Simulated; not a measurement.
# 1T-PdS2 monolayer in a perpendicular field

Wanted: the out-of-plane response of the 1T-PdS2 monolayer. A positive field points along +c.

Method: plane-wave DFT, LDA, built-in PAW, in the first sound run; inputs show where later runs differ.

## (1) The starting structure

The cell holds 3 atoms: 2 S and 1 Pd. Cell: a = 3.550 Å, b = 3.550 Å, c = 35.378 Å, α = 90.0°, β = 90.0°, γ = 120.0°. Vacuum lies along c.

## (2) Relaxation

The starting cell is a guess, so the in-plane lattice and the atoms are relaxed first, with the slab cut off from its images along the normal.

input.yaml reads:

```yaml
crystal:
  lattice:
    - [3.55, 0.0, 0.0]
    - [-1.775, 3.0743901834, 0.0]
    - [0.0, 0.0, 35.378263221]
  atoms:
    - { symbol: S, position: [0.6666666667, 0.3333333333, 0.4692146671] }
    - { symbol: Pd, position: [0.0, 0.0, 0.5] }
    - { symbol: S, position: [0.3333333333, 0.6666666667, 0.5307853329] }
  periodic: [true, true, false]
kpoints:
  mp_grid: { grid: [12, 12, 1] }
hamiltonian:
  xc: lda
scf:
  occupations: { method: fermi_dirac, width: 0.05 }
  convergence: { dr2_threshold: 1.0e-09 }
relax:
  f_tol: 0.004
  max_steps: 90
  cell: {}
output:
  write_potential: true
  write_density: true
  volumetric_format: npy
```

Command:

```
dft run input.yaml --threads 2 --pin off --max-ram 3072MiB --backend cpu --events-out ev --progress --plain --runs-dir out
```

Numbers of over 12 decimals in the logs are rounded to 6 here.

What it wrote:

```text
Warning: relax.cell: scf.convergence.dr2_threshold = 1e-9 eV is looser than the 2.02278880489e-10 eV advised for a relaxation that steers and ends on the stress (1e-10 eV for each atom of the cell: 3, times the square of relax.cell.stress_2d_tol = 0.05 N/m over 12.2 Å (the atoms' height at the walk's start and 5 Å past either face), 4.106e-2 GPa, over a crystal's default 0.05). What an SCF threshold leaves in a stress goes as its square root, and in the free energy as the threshold itself, and one threshold admits the most on a small cell: [figures from the program's tests cut] Set scf.convergence.dr2_threshold to 2.02278880489e-10 eV or tighter. [rest of the remark cut]
Engine: dft, x86_64-unknown-linux-gnu
Pseudopotentials: kind: paw
Pseudopotential: S, paw, valence charge 6, recommended cutoff 420 eV (normal), S.paw
Pseudopotential: Pd, paw, valence charge 18, recommended cutoff 420 eV (normal), Pd.paw
Functional definition: SPW92
  exchange = slater_x
  correlation = pw_c
Crystal: 3 atoms, lattice volume = 386.121 Å³
Basis set: ecut = 420 eV, 7457 PW (Γ)
Bands: 19, of which v1, the nominal top of the filled ones, is band 15 counted from 1 (14 counted from 0)
Symmetry: 12 space group operations
Space group: P-3m1 (ITA 164), of the structure as read, at distance tolerance 7.3e-5 Å
k-points: 19 of 144
Non-local potential: S, projectors of the file, l = 0: 2, l = 1: 2, l = 2: 2
Non-local potential: Pd, projectors of the file, l = 0: 2, l = 1: 2, l = 2: 2, l = 3: 1
PAW form: soft (Blöchl's): semilocal exchange-correlation on the pseudo side does not see the compensation charge
PAW frozen core: S, regenerated for the run's functional, and the local potential with it (the file was generated under x = pbe(κ = 0.804, μ = 0.219515), c = pbe(β = 0.066725))
PAW frozen core: Pd, regenerated for the run's functional, and the local potential with it (the file was generated under x = pbe(κ = 0.804, μ = 0.219515), c = pbe(β = 0.066725))
PAW one-centre angular grid: S, 110 points (default); XC on 64 Gauss nodes
PAW one-centre angular grid: Pd, 590 points (default); XC on 64 Gauss nodes
Initial density: superposition of atomic densities (neutral atoms: chi_scale 0, normalization atom), corrected by the library's trained network
Initial wavefunctions: pseudopotential atomic-orbital guess
Functional: x = slater, c = lda
SCF iter   1: F=—  HF=-8584.142726 eV  |F-HF|=—  |Δ(HF+E_count)|=         —  Δρ=2.84e-3  dr2=2.21e-2  ethr=1.77e-3  ⟨swp⟩=15.8  Hψ=3747  notcnv=0
preconditioner: auto → Resta (q_TF=auto, 1.782 Å⁻¹)  ε∞=1.9  [insulator: Δε(μ)=0.992 eV  Ē_g=9.442 eV  σ=0.050 eV  W_gap=1.00  n_scr=20 (ndim 8)  ℏωp=8.9 eV  f_vac=0.826  D(μ)=0.00/eV (n_scr^D=0)  ε∞_Penn≈1.9  vacuum switching on, ρ_ref=6.5e-3 e/Å³]
SCF iter   2: F=—  HF=-8584.138544 eV  |F-HF|=—  |Δ(HF+E_count)|=   4.18e-3  Δρ=1.42e-3  dr2=4.04e-3  ethr=7.36e-5  ⟨swp⟩=3.4  Hψ=922  notcnv=0
SCF iter   3: F=—  HF=-8584.139119 eV  |F-HF|=—  |Δ(HF+E_count)|=   5.75e-4  Δρ=1.08e-3  dr2=5.75e-3  ethr=1.35e-5  ⟨swp⟩=3.1  Hψ=862  notcnv=0
SCF iter   4: F=—  HF=-8584.138254 eV  |F-HF|=—  |Δ(HF+E_count)|=   8.65e-4  Δρ=2.38e-4  dr2=1.94e-4  ethr=1.35e-5  ⟨swp⟩=2.4  Hψ=568  notcnv=0
SCF iter   5: F=—  HF=-8584.138267 eV  |F-HF|=—  |Δ(HF+E_count)|=   1.24e-5  Δρ=4.27e-5  dr2=5.33e-6  ethr=6.47e-7  ⟨swp⟩=3.2  Hψ=790  notcnv=0
SCF iter   6: F=—  HF=-8584.138275 eV  |F-HF|=—  |Δ(HF+E_count)|=   7.97e-6  Δρ=9.03e-6  dr2=4.19e-7  ethr=1.78e-8  ⟨swp⟩=3.4  Hψ=839  notcnv=0
SCF iter   7: F=—  HF=-8584.138320 eV  |F-HF|=—  |Δ(HF+E_count)|=   4.54e-5  Δρ=2.26e-6  dr2=3.54e-8  ethr=1.40e-9  ⟨swp⟩=3.2  Hψ=704  notcnv=0
SCF iter   8: F=—  HF=-8584.138320 eV  |F-HF|=—  |Δ(HF+E_count)|=   1.35e-8  Δρ=5.99e-7  dr2=2.65e-9  ethr=1.18e-10  ⟨swp⟩=3.5  Hψ=778  notcnv=0
SCF iter   9: F=-8584.138320 eV  HF=-8584.138320 eV  |F-HF|=1.82e-10  |Δ(HF+E_count)|=  4.55e-11  Δρ=2.24e-7  dr2=2.29e-10  ethr=3.33e-12  ⟨swp⟩=12.1  Hψ=2928  notcnv=0
SCF 1 converged in 9 iterations: F = -8584.138320 eV  dr2 = 2.29e-10
  greatest PAW one-centre occupation: 0.997 electrons in one spin orbital (limit 2), on the Pd atom at site 1 (counted from 0), in its partial waves of l = 0
relax step   1: F+E_penalty+E_count = -8584.13832026 eV  Δ(F+E_penalty+E_count) = +0.000e0 eV  max|allowed force component| = 1.074e0 eV/Å  Δτ_max = 0.0000 Å  P = +1.790 N/m  Ω = 386.121 Å³  fix = [c, alpha, beta]  reactions: c +0.000 N/m  (9 SCF iters, accepted)
Crystal: 3 atoms, lattice volume = 376.347 Å³
Basis set: ecut = 420 eV, 7325 PW (Γ)
Initial density: handed on by an earlier stage of this run
Initial wavefunctions: those handed on with the density
iter 1 solved again at ethr=9.04e-5 eV; its pass at ethr=3.10e-3 eV (dr2=2.71e-2 eV) is discarded
SCF iter   1: F=—  HF=-8584.261240 eV  |F-HF|=—  |Δ(HF+E_count)|=         —  Δρ=3.78e-3  dr2=2.23e-2  ethr=9.04e-5  ⟨swp⟩=3.1  Hψ=3344  notcnv=0
preconditioner: auto → Resta (q_TF=auto, 1.790 Å⁻¹)  ε∞=2.0  [insulator: Δε(μ)=1.277 eV  Ē_g=9.193 eV  σ=0.050 eV  W_gap=1.00  n_scr=20 (ndim 8)  ℏωp=9.0 eV  f_vac=0.820  D(μ)=0.00/eV (n_scr^D=0)  ε∞_Penn≈2.0  vacuum switching on, ρ_ref=6.1e-3 e/Å³]
SCF iter   2: F=—  HF=-8584.257859 eV  |F-HF|=—  |Δ(HF+E_count)|=   3.38e-3  Δρ=2.05e-3  dr2=1.15e-2  ethr=7.42e-5  ⟨swp⟩=2.2  Hψ=554  notcnv=0
SCF iter   3: F=—  HF=-8584.257127 eV  |F-HF|=—  |Δ(HF+E_count)|=   7.32e-4  Δρ=1.49e-3  dr2=9.05e-3  ethr=3.82e-5  ⟨swp⟩=3.4  Hψ=787  notcnv=0
SCF iter   4: F=—  HF=-8584.255666 eV  |F-HF|=—  |Δ(HF+E_count)|=   1.46e-3  Δρ=1.61e-4  dr2=4.91e-5  ethr=3.02e-5  ⟨swp⟩=2.4  Hψ=558  notcnv=0
SCF iter   5: F=—  HF=-8584.255637 eV  |F-HF|=—  |Δ(HF+E_count)|=   2.85e-5  Δρ=3.09e-5  dr2=4.33e-6  ethr=1.64e-7  ⟨swp⟩=4.0  Hψ=944  notcnv=0
SCF iter   6: F=—  HF=-8584.255630 eV  |F-HF|=—  |Δ(HF+E_count)|=   7.46e-6  Δρ=8.59e-6  dr2=1.79e-7  ethr=1.44e-8  ⟨swp⟩=3.1  Hψ=700  notcnv=0
SCF iter   7: F=—  HF=-8584.255674 eV  |F-HF|=—  |Δ(HF+E_count)|=   4.37e-5  Δρ=2.48e-6  dr2=1.68e-8  ethr=5.95e-10  ⟨swp⟩=3.4  Hψ=770  notcnv=0
SCF iter   8: F=-8584.255674 eV  HF=-8584.255674 eV  |F-HF|=2.11e-10  |Δ(HF+E_count)|=   1.02e-8  Δρ=4.61e-7  dr2=8.34e-10  ethr=3.33e-12  ⟨swp⟩=10.5  Hψ=3393  notcnv=0
SCF 2 converged in 8 iterations: F = -8584.255674 eV  dr2 = 8.34e-10
relax step   2: F+E_penalty+E_count = -8584.25567353 eV  Δ(F+E_penalty+E_count) = -1.174e-1 eV  max|allowed force component| = 5.047e-3 eV/Å  Δτ_max = 0.1181 Å  P = -0.729 N/m  Ω = 376.347 Å³  energy of the carried Pulay correction = +2.231e-4 eV  fix = [c, alpha, beta]  reactions: c -0.000 N/m  (8 SCF iters, accepted)
Crystal: 3 atoms, lattice volume = 372.270 Å³
Basis set: ecut = 420 eV, 7241 PW (Γ)
iter 1 solved again at ethr=1.24e-5 eV; its pass at ethr=3.10e-3 eV (dr2=3.73e-3 eV) is discarded
SCF iter   1: F=—  HF=-8584.259616 eV  |F-HF|=—  |Δ(HF+E_count)|=         —  Δρ=8.96e-4  dr2=3.47e-3  ethr=1.24e-5  ⟨swp⟩=2.5  Hψ=3037  notcnv=0
preconditioner: auto → Resta (q_TF=auto, 1.793 Å⁻¹)  ε∞=2.0  [insulator: Δε(μ)=1.266 eV  Ē_g=9.213 eV  σ=0.050 eV  W_gap=1.00  n_scr=20 (ndim 8)  ℏωp=9.0 eV  f_vac=0.819  D(μ)=0.00/eV (n_scr^D=0)  ε∞_Penn≈2.0  vacuum switching on, ρ_ref=6.2e-3 e/Å³]
SCF iter   2: F=—  HF=-8584.259778 eV  |F-HF|=—  |Δ(HF+E_count)|=   1.62e-4  Δρ=9.73e-4  dr2=4.55e-3  ethr=1.16e-5  ⟨swp⟩=2.2  Hψ=606  notcnv=0
SCF iter   3: F=—  HF=-8584.259022 eV  |F-HF|=—  |Δ(HF+E_count)|=   7.57e-4  Δρ=2.68e-4  dr2=8.64e-5  ethr=1.16e-5  ⟨swp⟩=3.5  Hψ=682  notcnv=0
SCF iter   4: F=—  HF=-8584.259005 eV  |F-HF|=—  |Δ(HF+E_count)|=   1.65e-5  Δρ=6.35e-5  dr2=9.10e-6  ethr=2.88e-7  ⟨swp⟩=3.1  Hψ=788  notcnv=0
SCF iter   5: F=—  HF=-8584.259008 eV  |F-HF|=—  |Δ(HF+E_count)|=   2.74e-6  Δρ=2.41e-5  dr2=1.00e-6  ethr=3.03e-8  ⟨swp⟩=3.5  Hψ=846  notcnv=0
SCF iter   6: F=—  HF=-8584.259053 eV  |F-HF|=—  |Δ(HF+E_count)|=   4.55e-5  Δρ=1.27e-5  dr2=3.84e-7  ethr=3.33e-9  ⟨swp⟩=2.8  Hψ=746  notcnv=0
SCF iter   7: F=—  HF=-8584.259053 eV  |F-HF|=—  |Δ(HF+E_count)|=   1.18e-7  Δρ=3.35e-6  dr2=2.55e-8  ethr=1.28e-9  ⟨swp⟩=3.3  Hψ=815  notcnv=0
SCF iter   8: F=—  HF=-8584.259053 eV  |F-HF|=—  |Δ(HF+E_count)|=   8.65e-9  Δρ=8.63e-7  dr2=1.54e-9  ethr=8.51e-11  ⟨swp⟩=3.1  Hψ=798  notcnv=0
SCF iter   9: F=-8584.259053 eV  HF=-8584.259053 eV  |F-HF|=7.28e-11  |Δ(HF+E_count)|=  5.84e-10  Δρ=3.94e-8  dr2=3.42e-12  ethr=3.33e-12  ⟨swp⟩=11.5  Hψ=2799  notcnv=0
SCF 3 converged in 9 iterations: F = -8584.259053 eV  dr2 = 3.42e-12
relax step   3: F+E_penalty+E_count = -8584.25905311 eV  Δ(F+E_penalty+E_count) = -3.380e-3 eV  max|allowed force component| = 2.968e-2 eV/Å  Δτ_max = 0.0137 Å  P = -0.314 N/m  Ω = 372.270 Å³  energy of the carried Pulay correction = +3.178e-4 eV  fix = [c, alpha, beta]  reactions: c -0.000 N/m  (9 SCF iters, accepted)
[...]
relax step   4: F+E_penalty+E_count = -8584.25950530 eV  Δ(F+E_penalty+E_count) = -4.522e-4 eV  max|allowed force component| = 3.661e-3 eV/Å  Δτ_max = 0.0029 Å  P = -0.011 N/m  Ω = 370.512 Å³  energy of the carried Pulay correction = +3.590e-4 eV  fix = [c, alpha, beta]  reactions: c -0.000 N/m  (7 SCF iters, accepted)
Initial wavefunctions: pseudopotential atomic-orbital guess (no wavefunctions were taken with the density)
iter 1 solved again at ethr=1.28e-6 eV; its pass at ethr=3.10e-3 eV (dr2=3.84e-4 eV) is discarded
SCF iter   1: F=—  HF=-8584.259153 eV  |F-HF|=—  |Δ(HF+E_count)|=         —  Δρ=1.50e-5  dr2=1.02e-7  ethr=1.28e-6  ⟨swp⟩=4.5  Hψ=4983  notcnv=0
eigensolver tolerance schedule: the retry pair's looser diagonalisation over-reported the residual by 3765.77 of it (diagonalisation noise at an unbounded share of the residual, at the tolerance the schedule requests for it); recorded, not acted on — ethr = c·dr2/N_el stays at c = 1.0e-1
preconditioner: auto → Resta (q_TF=auto, 1.795 Å⁻¹)  ε∞=2.0  [insulator: Δε(μ)=1.245 eV  Ē_g=9.238 eV  σ=0.050 eV  W_gap=1.00  n_scr=20 (ndim 8)  ℏωp=9.0 eV  f_vac=0.819  D(μ)=0.00/eV (n_scr^D=0)  ε∞_Penn≈2.0  vacuum switching on, ρ_ref=6.2e-3 e/Å³]
SCF iter   2: F=—  HF=-8584.259197 eV  |F-HF|=—  |Δ(HF+E_count)|=   4.40e-5  Δρ=7.16e-6  dr2=2.21e-8  ethr=3.39e-10  ⟨swp⟩=5.3  Hψ=1319  notcnv=0
SCF iter   3: F=—  HF=-8584.259197 eV  |F-HF|=—  |Δ(HF+E_count)|=   2.07e-8  Δρ=2.50e-6  dr2=2.69e-8  ethr=7.36e-11  ⟨swp⟩=2.8  Hψ=723  notcnv=0
SCF iter   4: F=—  HF=-8584.259197 eV  |F-HF|=—  |Δ(HF+E_count)|=   3.83e-9  Δρ=7.50e-7  dr2=1.67e-9  ethr=7.36e-11  ⟨swp⟩=3.1  Hψ=643  notcnv=0
SCF iter   5: F=-8584.259197 eV  HF=-8584.259197 eV  |F-HF|=4.73e-11  |Δ(HF+E_count)|=  5.46e-11  Δρ=2.32e-7  dr2=9.63e-11  ethr=3.33e-12  ⟨swp⟩=16.5  Hψ=3268  notcnv=0
SCF 5 converged in 5 iterations: F = -8584.259197 eV  dr2 = 9.63e-11
relax step   5: F+E_penalty+E_count = -8584.25919737 eV  Δ(F+E_penalty+E_count) = +3.079e-4 eV  max|allowed force component| = 3.476e-3 eV/Å  Δτ_max = 0.0000 Å  P = -0.012 N/m  Ω = 370.512 Å³  fix = [c, alpha, beta]  reactions: c -0.000 N/m  stress off target by 1.22e-2 N/m on what of the cell is left free  SCF on the basis re-selected at this cell (its energy is not comparable with the rows above)  (5 SCF iters)
basis re-selected at this cell: Δ(F+E_penalty+E_count) = +3.079e-4 eV, ΔP = -0.001 N/m vs the last step (what re-selecting the basis moved, of the pressure what is left beyond the Pulay correction that the steps carried, after the strain that the cell walked since its last selection, with what the two solves' SCF thresholds leave and, on support functions, any second-order correction that the steps lacked; it is no m [...]
WARN: The output density's exchange-correlation potential varies sharply where the density is thin. Do not read a vacuum level from v_tot or v_xc, or from such a field of the output density. On a cell that repeats whose density bears no net charge and no dipole along the vacuum's axis use v_es (v_loc + v_h of the components); under efield.dipole_correction with no amplitude use v_es + v_field, which holds any externa [...]
SCF converged after 5 iterations
Free energy (F): -8584.259197 eV
Harris-Foulkes:  -8584.259197 eV  (|F-HF|=4.73e-11)
Internal energy: -8584.259197 eV  (E = F + TS)
E sigma→0 (E₀):  -8584.259197 eV
Entropy (-TS):   -0.000001 eV (-0.000 meV/atom)
Fermi energy:    -5.849211 eV
--- Per-component energies (eV) ---
  E_band       = -774.529763
  E_kinetic    = 725.951310
  E_local      = -63292.854474  (includes V_loc(G=0)·N_el)
  E_nonlocal   = 279.945605
  E_hartree    = 31119.606549
  E_xc         = -360.004598
  E_vxc        = -386.562359  (∫ρ·V_xc dr)
  E_paw        = -4758.584286  (= ΣΔE_a)
  E_vpaw       = -340.222311  (= ΣTr[D̂ρ^β])
  E_aug_tail   = 0.000200  (compensation charges beyond the density's cutoff)
  E_ewald      = 27700.693369
  E_core_change = 0.987129  (= ΣΔE_core)
  E_smearing   = -0.000001  (= −TS)
  E_closure    = -0.000000  (closes the sum)
  Σ components = -8584.259197   (vs F -8584.259197, Δ=0.00e0)
--- Forces (eV/Å), atoms counted from 1 ---
  atom   1  S      0.00000000    -0.00000000     0.00347642
  atom   2  Pd     0.00000000     0.00000000     0.00000000
  atom   3  S     -0.00000000     0.00000000    -0.00347642
  max |Σ_I F_I| component: 4.63e-18 eV/Å
--- 2D stress c σ (N/m, compression-positive) ---
       -0.012220      -0.000000       0.000000
       -0.000000      -0.012220       0.000000
        0.000000       0.000000      -0.000000
  P = ½ c Tr σ = -0.0122 N/m
--- Band table (eV; the first three rows and the last of 19) ---
  k-point 0: bands = [... 11 lower, -7.4689, -7.1629, -6.4848, -6.4848, -3.7374, -3.7374, -0.7882, -0.6111]
  k-point 1: bands = [... 11 lower, -7.6510, -7.0248, -6.5831, -6.4906, -4.1540, -3.8412, -0.6173, -0.4288]
  k-point 2: bands = [... 11 lower, -8.0859, -6.8224, -6.6931, -6.5850, -4.9434, -4.0313, -0.2181, -0.0755]
  k-point 18: bands = [... 11 lower, -9.3035, -8.7639, -7.5896, -7.5896, -4.8870, -4.8870, 1.2481, 2.4496]
  the weakly bound empty levels are not read free of the cell's end (no_gap_told)
--- Relaxed structure (4 steps of the walk, 4 accepted, 1 SCFs on fresh bases) ---
  F+E_penalty+E_count = -8584.25919737 eV   max|allowed force component| = 3.476e-3 eV/Å   (the final SCF, on the basis selected at the relaxed cell)
  cell:  # Å, volume = 370.5116 Å³
    - [3.477502, 0, 0]
    - [-1.738751, 3.011605, 0]
    - [0, 0, 35.378263221]
  atoms:
    - { symbol: S, position: [0.666667, 0.333333, 0.465408] }
    - { symbol: Pd, position: [0, 0, 0.500000] }
    - { symbol: S, position: [0.333333, 0.666667, 0.534592] }
```

Run time: 13 s. Hardware: 2 threads of Intel Xeon 6975P-C (Granite Rapids), shared host; peak memory 0.61 GiB.

Relaxation path:

```
step  energy less that of the first step (eV)  largest force component (eV/Å)  volume (Å³)
   1                                   0.0000                          1.0741       386.12
   2                                  -0.1174                          0.0050       376.35
   3                                  -0.1207                          0.0297       372.27
   4                                  -0.1212                          0.0037       370.51
  5*                                  -0.1209                          0.0035       370.51
```

Relaxation steps marked * repeat the geometry before them on a plane-wave basis chosen anew for their cell, so energy and pressure can jump there.

Forces are held to the 12 operations that the run works with; a distortion that breaks them can't arise in this run.

```
cell as run  before  after  change
      a (Å)   3.550  3.478  -2.0 %
      b (Å)   3.550  3.478  -2.0 %
```

The atoms that moved most (Å, along periodic axes as changes of fractional coordinates times the final cell, across vacuum about the mean position):

```
atom     dx     dy      dz  length
  S1  0.000  0.000  -0.135   0.135
  S3  0.000  0.000   0.135   0.135
```

Final coordinates:

```xyz
3
Lattice="3.4775 0.0000 0.0000 -1.7388 3.0116 0.0000 0.0000 0.0000 35.3783" Properties=species:S:1:pos:R:3
S     1.7388    1.0039   16.4653
Pd    0.0000    0.0000   17.6891
S     0.0000    2.0077   18.9129
```

The lattice constant a goes from 3.550 to 3.478 Å.

(Part 1 of 4 ends here.)

[Logs are printed without paths, hosts, clocks, repeated set-up lines and the standing remarks that a program may print on its own settings, such as how far it seeks lower states.]

[Hosts, paths, dates, database ids (printed as entryN), source tags and the programs' standing remarks are cut or masked in the printed files.]

[Maps of the electrostatic potential energy from the program leave out the sawtooth potential of an applied field or a dipole correction, so their vacuum need not be flat; planar profiles and work functions include it.]
